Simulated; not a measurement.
# SrAsPt (P6_3/mmc): electron–phonon coupling and resistivity, part 2 of 3

Question: is the lattice of SrAsPt (P6_3/mmc) stable, and if so, what are its coupling constant and resistivity?

DFT PBEsol, scalar-relativistic, plane waves, PAW.

So far. Step 2 (Relaxing cell and atoms): The largest force is now zero by symmetry and the largest stress component 0.039 GPa. Step 3 (Tight relaxation): The largest force is now zero by symmetry and the largest stress component 0.0063 GPa, small enough for phonons. The relaxed cell has a = 4.239, c = 8.912 Å (conventional setting).

### Step 4. Resistivity: q 3×3×1, k 9×9×3, scattering 12×12×8

Phonons, couplings and the Boltzmann equation in one run.

input.yaml reads:

```yaml
crystal:
  lattice:
    - [4.2386293939, 0.0, 0.0]
    - [-2.1193146969, 3.6707607323, 0.0]
    - [0.0, 0.0, 8.9118870449]
  atoms:
    - { symbol: Sr, position: [0.0, 0.0, 0.5] }
    - { symbol: Sr, position: [0.0, 0.0, 0.0] }
    - { symbol: As, position: [0.3333333333, 0.6666666667, 0.75] }
    - { symbol: As, position: [0.6666666667, 0.3333333333, 0.25] }
    - { symbol: Pt, position: [0.3333333333, 0.6666666667, 0.25] }
    - { symbol: Pt, position: [0.6666666667, 0.3333333333, 0.75] }
kpoints:
  mp_grid: { grid: [9, 9, 3] }
hamiltonian:
  xc: pbesol
scf:
  occupations: { method: methfessel_paxton, width: 0.2 }
output:
  eigenvalues: true
phonons:
  method: dfpt
  qmesh: [3, 3, 1]
  temperatures: { t_max: 1000, t_step: 50 }
  qpath:
    path:
      - [[0.0, 0.0, 0.0], [0.5, 0.0, 0.0], [0.33333333, 0.33333333, 0.0], [0.0, 0.0, 0.0], [0.0, 0.0, 0.5], [0.5, 0.0, 0.5], [0.33333333, 0.33333333, 0.5], [0.0, 0.0, 0.5]]
      - [[0.5, 0.0, 0.5], [0.5, 0.0, 0.0]]
    npoints: 6
  electrical_resistivity:
    mesh: [12, 12, 8]
    temperatures: [20.0, 50.0, 80.0, 100.0, 150.0, 200.0, 273.0, 300.0, 400.0, 500.0, 600.0, 800.0]
  superconductivity: { mesh: [12, 12, 8] }
```

The run is started by

```console
> dft run input.yaml --threads 16 --pin off --max-ram 61440MiB --backend cuda --events-out ev --progress --plain --runs-dir out
```

Numbers of over 12 decimals in the logs are rounded to 6 here.

Log:

```text
[...]
Crystal: 6 atoms, lattice volume = 138.660 Å³
Basis set: ecut = 420 eV, 2699 PW (Γ), exchange–correlation on 60×60×120 points (8 copies of the dense FFT grid, shifted against one another)
Bands: 52, of which v1, the nominal top of the filled ones, is band 43 counted from 1 (42 counted from 0)
Symmetry: 24 space group operations
k-points: 24 of 243
[...]
SCF iter   1: F=—  HF=-41384.113606 eV  |F-HF|=—  |Δ(HF+E_count)|=         —  Δρ=3.19e-3  dr2=1.39e-2  ethr=1.77e-3  ⟨swp⟩=10.5  Hψ=5774  notcnv=0
[...]
SCF iter   2: F=—  HF=-41384.114590 eV  |F-HF|=—  |Δ(HF+E_count)|=   9.84e-4  S|Δr|=    0.00e0  Δρ=1.93e-3  dr2=6.07e-3  ethr=1.61e-5  ⟨swp⟩=3.0  Hψ=2643  notcnv=0
[...]
SCF iter  12: F=-41384.113467 eV  HF=-41384.113467 eV  |F-HF|=7.28e-12  |Δ(HF+E_count)|=  1.46e-11  S|Δr|=    0.00e0  Δρ=2.23e-8  dr2=6.32e-13  ethr=1.00e-12  ⟨swp⟩=11.4  Hψ=6208  notcnv=0
SCF 1 converged in 12 iterations: F = -41384.113467 eV  dr2 = 6.32e-13
[...]
phonons: the bands overlap, so this run is a metal and interpolates without the dipole-dipole term. If the crystal is really an insulator or semiconductor, its LO-TO splitting is missing
[...]
NSCF: frozen V_eff on 24 k-points, pencils in batches of 32, up to order 208
[...]
NSCF: frozen V_eff on 24 k-points
[...]
DFPT response loops at q = (0, 0, 0) (fractional): preconditioner auto → Kerker (q_TF=auto, 2.520 Å⁻¹) (partly filled bands, converged f_vac=0.000); β = 1.00, the filter's whole step (`scf.mixing.beta` (0.50) is not read by the response loops under this deck's `scf.mixing.preconditioner`; to damp them name `kerker` or `kerker_dos`, under which they read `scf.mixing.beta`, and type it under 1.00, their step now; both keys bind the ground state too); Anderson in place of MSR1; while a model of the screening serves, it and β = 1 on shorter waves in the place of filter and β
[...]
SCF 2 converged in 12 iterations: F = -41384.113467 eV  dr2 = 6.29e-13
[...]
SCF converged after 12 iterations
[...]
mean free path at 50 K (of a tensor a third of its trace): 25.1 nm by what each carries, 21.1 by the Fermi surface alone
  Hall coefficient in a weak field at 50 K (a third of the trace): 3.467e-10 m³/C (as a tensor it moves by 17.4 % between the two finest meshes); by each state's relaxation time: 3.390e-10 m³/C; by a constant relaxation time: 3.069e-10 m³/C
[...]
the resistivity times a path that all electrons share, by the Fermi surface of the deck's mesh alone (a third of the trace): 2.802e-15 Ω·m²
  not converged in the mesh (λ; λ_tr; the resistivity at 20 K by 20.73 %; the resistivity at 50 K by 10.65 %; the resistivity at 80 K by 7.31 %; the resistivity at 100 K by 6.93 %; the resistivity at 150 K by 6.56 %; the resistivity at 200 K by 6.67 %; the resistivity at 273 K by 6.99 %; the resistivity at 300 K by 7.09 %; the resistivity at 400 K by 7.21 %; the resistivity at 500 K by 7.95 %; the resistivity at 600  [...]
  vibrations of 9 cells: unjudged by the run; compare a larger repeat
  the changes of the potential over all sites missed a rigid shift's by 0.00 % (the site terms' by 0.00 %)
  at the force constants' own smearing the fine mesh and the k-points of their solves give squared frequencies that differ by 29.4 % of the larger at the most, at (0.3333, 0.3333, 0)
--- Superconductivity: potentials and phonons of a 3×3×1 supercell ---
           mesh         λ    ħω_log (meV)  μ* declared at (meV)
        12×12×8    0.9206           9.098               10.827
          6×6×4    1.2832           8.916               10.872
  λ by the species' shares of the modes' patterns: Sr 0.1834, As 0.3372, Pt 0.4001
  with the Fermi level up to 29.2 meV (the hardest mode) off, states and modes as they are: density of states 2.1472 to 2.2360 /eV of one spin and cell, λ 0.8865 to 0.9432
  transition temperature on the deck's mesh (K), isotropic and anisotropic, restricted to the Fermi surface (FSR) and over the full bandwidth (FBW), and the last with the density of states resolved in a narrower window:
        μ*   McMillan   Allen–Dynes      iso. FSR      iso. FBW    aniso. FSR    aniso. FBW  narrow window
      0.08      7.131         7.585         7.283         7.272         7.602         7.586          7.581
      0.10      6.431         6.802         6.452         6.442         6.783         6.769          6.766
      0.12      5.748         6.051         5.664         5.655         6.006         5.994          5.992
      0.13      5.414         5.687         5.287         5.278         5.634         5.622          5.621
      0.14      5.086         5.332         4.923         4.913         5.273         5.262          5.261
      0.16      4.449         4.648         4.231         4.221         4.587         4.575          4.577
      0.20      3.266         3.391         3.005         2.993         3.362         3.349          3.355
  isotope coefficients −∂ln Tc/∂ln M under μ* = 0.13, the force constants as they are, of the isotropic transitions restricted to the Fermi surface and over the full bandwidth: Sr 0.041 and 0.041, As 0.198 and 0.198, Pt 0.202 and 0.202
  gaps at the Fermi level over the full bandwidth under μ* = 0.1, 1.692 K: 0.742 to 1.767 meV
[...]
not converged in the mesh (λ, the transition temperature): between neighbouring meshes, the two finest first, λ moves by 39.38 % and the anisotropic transition temperature over the full bandwidth at μ* = 0.13 by 67.98 %; converged means that the two finest part by at most 2.00 % and 5.00 %
  vibrations of 9 cells: unjudged by the run; compare a larger repeat
[...]
```

The job ended after 47 s (1 × NVIDIA GB200 with 16 threads of Arm Neoverse V2, shared host; peak memory 6.8 GiB; 6.1 min of CPU time).

Reading the cycles: dr2 is the Hartree energy of the density residual (eV), the measure of convergence; HF is the Harris–Foulkes estimate of the energy, which meets the free energy F at convergence.

This step gave:

```
zero-point energy                                                              : 0.1284 eV/cell
share of imaginary modes in the plain interpolation between solved wavevectors : 0
highest frequency, solved or plainly interpolated                              : 235.7 cm⁻¹
Debye temperature (second moment)                                              : 242 K
resistivity at 300 K                                                           : 153.7 μΩ cm, mean of the axes
coupling constant λ                                                            : 0.9206
density of states at the Fermi level                                           : 2.191 states/eV a spin and cell
log mean phonon energy ħω_log                                                  : 9.098 meV
transport coupling constant λ_tr                                               : 1.144, 1.144, 0.9281 (xx, yy, zz)
Drude plasma energy                                                            : 5.886, 5.886, 1.624 eV (xx, yy, zz)
resistivity times mean free path                                               : 9.5, 9.5, 65.05 × 10⁻¹⁶ Ω m² (xx, yy, zz)
second-moment phonon energy ħω₂                                                : 10.83 meV
```

Phonon-limited, linearised Boltzmann equation on a 12x12x8 mesh. Resistivity against temperature; values in μΩ cm:

```
temperature (K)  along x  along z
             20    0.328     3.04
             50     3.96     42.3
             80     8.12     88.2
            100     10.8      118
            150     17.5      188
            200     24.0      256
            273     33.2      353
            300     36.6      388
            400     48.8      516
            500     60.4      645
            600     71.1      776
            800     90.1     1044
```

The run reports squared frequencies that differ by up to 29 % between the solve mesh and the fine mesh. By its own test the run is not converged in the mesh. λ = 0.921 and 154 μΩ cm at 300 K. The run's own test puts 7 % between its two finest meshes on the component of the resistivity at 300 K that moves most, so it is not converged. By the run's own test λ moves by 39 % between its two finest scattering meshes.

### Step 5. Electron–phonon run: q 3×3×2, k 9×9×4, scattering 18×18×8

The next rung changes the q mesh, which sets the reach of the force constants and couplings; the k mesh of the density and its response; the scattering mesh, which samples the Fermi surface.

input.yaml: that of step 4 with these lines changed.

```diff
@@ -13,3 +13,3 @@
 kpoints:
-  mp_grid: { grid: [9, 9, 3] }
+  mp_grid: { grid: [9, 9, 4] }
 hamiltonian:
@@ -22,3 +22,3 @@
   method: dfpt
-  qmesh: [3, 3, 1]
+  qmesh: [3, 3, 2]
   temperatures: { t_max: 1000, t_step: 50 }
@@ -30,4 +30,4 @@
   electrical_resistivity:
-    mesh: [12, 12, 8]
+    mesh: [18, 18, 8]
     temperatures: [20.0, 50.0, 80.0, 100.0, 150.0, 200.0, 273.0, 300.0, 400.0, 500.0, 600.0, 800.0]
-  superconductivity: { mesh: [12, 12, 8] }
+  superconductivity: { mesh: [18, 18, 8] }
```

Log:

```text
Warning: phonons: the dynamical matrix that this run interpolates holds no multipole term above the dipole-dipole one, and a site of this crystal is no centre of inversion, so its interpolated transverse optical and acoustic branches and sound speeds can stay off near Gamma, and the density of states and the thermodynamics with them. What a run solves at a wave vector of phonons.qpoints, Gamma apart, where the deck admits one, is free of this, and under fd what a larger phonons.supercell samples
[...]
Crystal: 6 atoms, lattice volume = 138.660 Å³
Basis set: ecut = 420 eV, 2699 PW (Γ), exchange–correlation on 60×60×120 points (8 copies of the dense FFT grid, shifted against one another)
Bands: 52, of which v1, the nominal top of the filled ones, is band 43 counted from 1 (42 counted from 0)
Symmetry: 24 space group operations
k-points: 36 of 324
[...]
SCF iter   1: F=—  HF=-41384.111001 eV  |F-HF|=—  |Δ(HF+E_count)|=         —  Δρ=3.11e-3  dr2=1.39e-2  ethr=1.77e-3  ⟨swp⟩=8.7  Hψ=8080  notcnv=0
[...]
SCF iter   2: F=—  HF=-41384.115517 eV  |F-HF|=—  |Δ(HF+E_count)|=   4.52e-3  S|Δr|=    0.00e0  Δρ=2.08e-3  dr2=7.23e-3  ethr=1.62e-5  ⟨swp⟩=3.0  Hψ=4032  notcnv=0
[...]
SCF iter  12: F=-41384.114030 eV  HF=-41384.114030 eV  |F-HF|=1.46e-11  |Δ(HF+E_count)|=    0.00e0  S|Δr|=    0.00e0  Δρ=2.98e-8  dr2=1.16e-12  ethr=1.00e-12  ⟨swp⟩=11.6  Hψ=9343  notcnv=0
SCF 1 converged in 12 iterations: F = -41384.114030 eV  dr2 = 1.16e-12
[...]
SCF iter   1: F=—  HF=-41384.113877 eV  |F-HF|=—  |Δ(HF+E_count)|=         —  Δρ=2.14e-6  dr2=6.18e-9  ethr=3.67e-6  ⟨swp⟩=3.0  Hψ=12951  notcnv=0
[...]
SCF 2 converged in 10 iterations: F = -41384.114030 eV  dr2 = 3.30e-15
[...]
SCF 3 converged in 12 iterations: F = -41384.114030 eV  dr2 = 1.16e-12
[...]
SCF converged after 12 iterations
[...]
vibrations of 18 cells: unjudged by the run; compare a larger repeat
[...]
--- Superconductivity: potentials and phonons of a 3×3×2 supercell ---
           mesh         λ    ħω_log (meV)  μ* declared at (meV)
        18×18×8    0.8599           9.183               10.882
          9×9×4    0.9215           9.104               10.904
  λ by the species' shares of the modes' patterns: Sr 0.1780, As 0.3133, Pt 0.3686
[...]
0.08      6.442         6.808         6.530         6.513         6.887         6.880          6.877
      0.10      5.748         6.045         5.720         5.706         6.090         6.084          6.082
      0.12      5.077         5.317         4.959         4.946         5.338         5.332          5.332
      0.13      4.751         4.965         4.597         4.585         4.980         4.974          4.974
      0.14      4.432         4.623         4.248         4.237         4.634         4.628          4.629
      0.16      3.816         3.968         3.592         3.581         3.980         3.974          3.976
      0.20      2.692         2.785         2.452         2.442         2.832         2.825          2.830
[...]
vibrations of 18 cells: unjudged by the run; compare a larger repeat
[...]
```

It took 74 s on 1 × NVIDIA GB200 with 16 threads; peak memory 7.9 GiB; 9.9 min of CPU time.

This step gave:

| Item | Value |
| --- | --- |
| zero-point energy | 0.1285 eV/cell |
| highest frequency, solved or plainly interpolated | 235.8 cm⁻¹ |
| Debye temperature (second moment) | 243 K |
| resistivity at 300 K | 149.5 μΩ cm, mean of the axes |
| coupling constant λ | 0.8599 |
| density of states at the Fermi level | 2.1 states/eV a spin and cell |
| log mean phonon energy ħω_log | 9.183 meV |
| transport coupling constant λ_tr | 1.094, 1.094, 0.8759 (xx, yy, zz) |
| Drude plasma energy | 5.663, 5.663, 1.593 eV (xx, yy, zz) |
| resistivity times mean free path | 10.3, 10.3, 68.15 × 10⁻¹⁶ Ω m² (xx, yy, zz) |
| second-moment phonon energy ħω₂ | 10.88 meV |

Solved on the 3×3×2 mesh alone; all other wavevectors are interpolated. Phonon branches along the path, in cm⁻¹:

```
    point  branch 1  branch 2  branch 3  branch 4  branch 15  branch 16  branch 17  branch 18
        Γ         0         0         0        52        216        216        216        216
  halfway        38        42        57        59        212        217        218        219
        M        49        53        59        61        217        223        225        227
  halfway        50        52        66        67        221        222        230        231
        K        46        54        70        70        225        225        233        236
  halfway        45        47        56        58        212        219        220        221
        Γ         0         0         0        52        216        216        216        216
  halfway        17        17        30        46        216        216        216        216
        A        34        34        34        34        216        216        216        216
  halfway        50        50        53        53        215        215        219        219
        L        51        51        61        61        220        220        226        226
  halfway        50        50        66        66        222        222        230        230
        H        48        48        69        69        225        225        234        234
  halfway        50        50        56        56        215        215        221        221
        A        34        34        34        34        216        216        216        216
jump to L        51        51        61        61        220        220        226        226
  halfway        50        52        61        62        218        222        225        227
        M        49        53        59        61        217        223        225        227
```

The Eliashberg function α²F has structure finer than the step of the table below, so its rows give means over 0.5 meV, whole bins alone (the curve runs from 0.114 to 29.1 meV). Peaks (meV: height): α²F 6.28: 0.578, 8.11: 1.35, 10.62: 0.900, 15.41: 0.281, 27.05: 0.861; α²F tr 6.28: 1.03, 8.11: 1.77, 10.84: 0.524, 15.41: 0.429, 27.05: 0.954.

Table of Eliashberg function α²F by phonon energy; means over each step:

```
phonon energy (meV)      α²F   α²F tr
                1.0   1.1e-4        0
                1.5   5.8e-4   8.0e-5
                2.0  0.00134   2.8e-4
                2.5  0.00243   7.5e-4
                3.0  0.00429  0.00157
                3.5  0.00692  0.00305
                4.0  0.00956  0.00496
                4.5   0.0125  0.00752
                5.0   0.0164   0.0115
                5.5   0.0241   0.0208
                6.0    0.148    0.238
                6.5    0.505    0.848
                7.0    0.307    0.427
                7.5    0.640    0.803
                8.0     1.22     1.55
                8.5     1.00     1.25
                9.0    0.333    0.439
                9.5   0.0645   0.0738
               10.0   0.0883   0.0674
               10.5    0.542    0.308
               11.0    0.759    0.483
               11.5    0.328    0.282
               12.0    0.211    0.202
               12.5    0.167    0.149
               13.0    0.109    0.102
               13.5   0.0811   0.0822
               14.0    0.141    0.176
               14.5    0.193    0.263
               15.0    0.144    0.197
               15.5    0.197    0.294
               16.0   0.0661   0.0932
               16.5   0.0249   0.0289
               17.0  0.00571  0.00579
               17.5        0        0
               18.0        0        0
               18.5        0        0
               19.0        0        0
               19.5        0        0
               20.0        0        0
               20.5        0        0
               21.0        0        0
               21.5        0        0
               22.0        0        0
               22.5        0        0
               23.0        0        0
               23.5        0        0
               24.0        0        0
               24.5        0        0
               25.0        0        0
               25.5        0        0
               26.0  0.00533   0.0121
               26.5    0.150    0.279
               27.0    0.568    0.696
               27.5    0.262    0.326
               28.0    0.105    0.186
               28.5   0.0411   0.0656
```

Resistivity, by row:

```
T (K)  ρ_xx (μΩ cm)   ρ_yy   ρ_zz  ρ by Ziman's lowest order, mean  ρ by relaxation times, mean  within 2 % of the coarser mesh
   20         0.327  0.327   2.87                            2.012                        1.177                              no
   50         4.022  4.022  40.82                             18.6                        16.02                              no
   80         8.241  8.241  85.53                            36.93                        33.38                              no
  100         10.99  10.99  114.2                            48.83                        44.54                              no
  150         17.69  17.69  182.6                            77.61                        71.28                              no
  200         24.21  24.21  248.1                            105.5                        96.96                              no
  273         33.51  33.51    341                            145.3                        133.4                             yes
  300         36.89  36.89  374.9                              160                        146.6                             yes
  400         49.07  49.07  499.5                            214.5                        195.2                             yes
  500         60.62  60.62  624.7                            270.1                        243.5                             yes
  600         71.36  71.36  751.9                              327                        291.8                             yes
  800         90.28  90.28   1015                            445.9                        389.5                             yes
```

Some points of the scattering mesh along the symmetry lines, up to three branches each (those of largest λ), at most 39 rows; the frequencies are those of the scattering step, which can differ from the solved and plainly interpolated ones; single rows converge slowly. Mode couplings:

```
    q1      q2     q3  branch  ħω (meV)     λ_q  half width (meV)
0.2778  0.2778      0       3      7.79   0.278             0.111
0.2778  0.2778      0       4      7.98   0.184            0.0774
0.2778  0.2778      0       7     10.63   0.272             0.203
     0       0  0.125       3      1.87   0.047           0.00108
     0       0  0.125      15     27.09  0.0761             0.368
     0       0  0.125      16     27.09  0.0761             0.368
0.4444  0.1111    0.5       3      7.82   0.135            0.0545
0.4444  0.1111    0.5       5       8.1   0.166            0.0718
0.4444  0.1111    0.5       6       8.1   0.166            0.0718
0.1111  0.1111    0.5       1      5.48   0.032           0.00633
0.1111  0.1111    0.5       5      8.38  0.0608            0.0282
0.1111  0.1111    0.5       6      8.38  0.0608            0.0282
   0.5       0      0       1      6.37   0.452             0.121
   0.5       0      0       4      7.57   0.174            0.0657
   0.5       0      0       6      8.86   0.233              0.12
```

(Part 2 of 3 ends here.)

[Logs are printed without paths, hosts, clocks, repeated set-up lines and the standing remarks that a program may print on its own settings, such as how far it seeks lower states.]

[Hosts, paths, dates, database ids (printed as entryN), source tags and the programs' standing remarks are cut or masked in the printed files.]
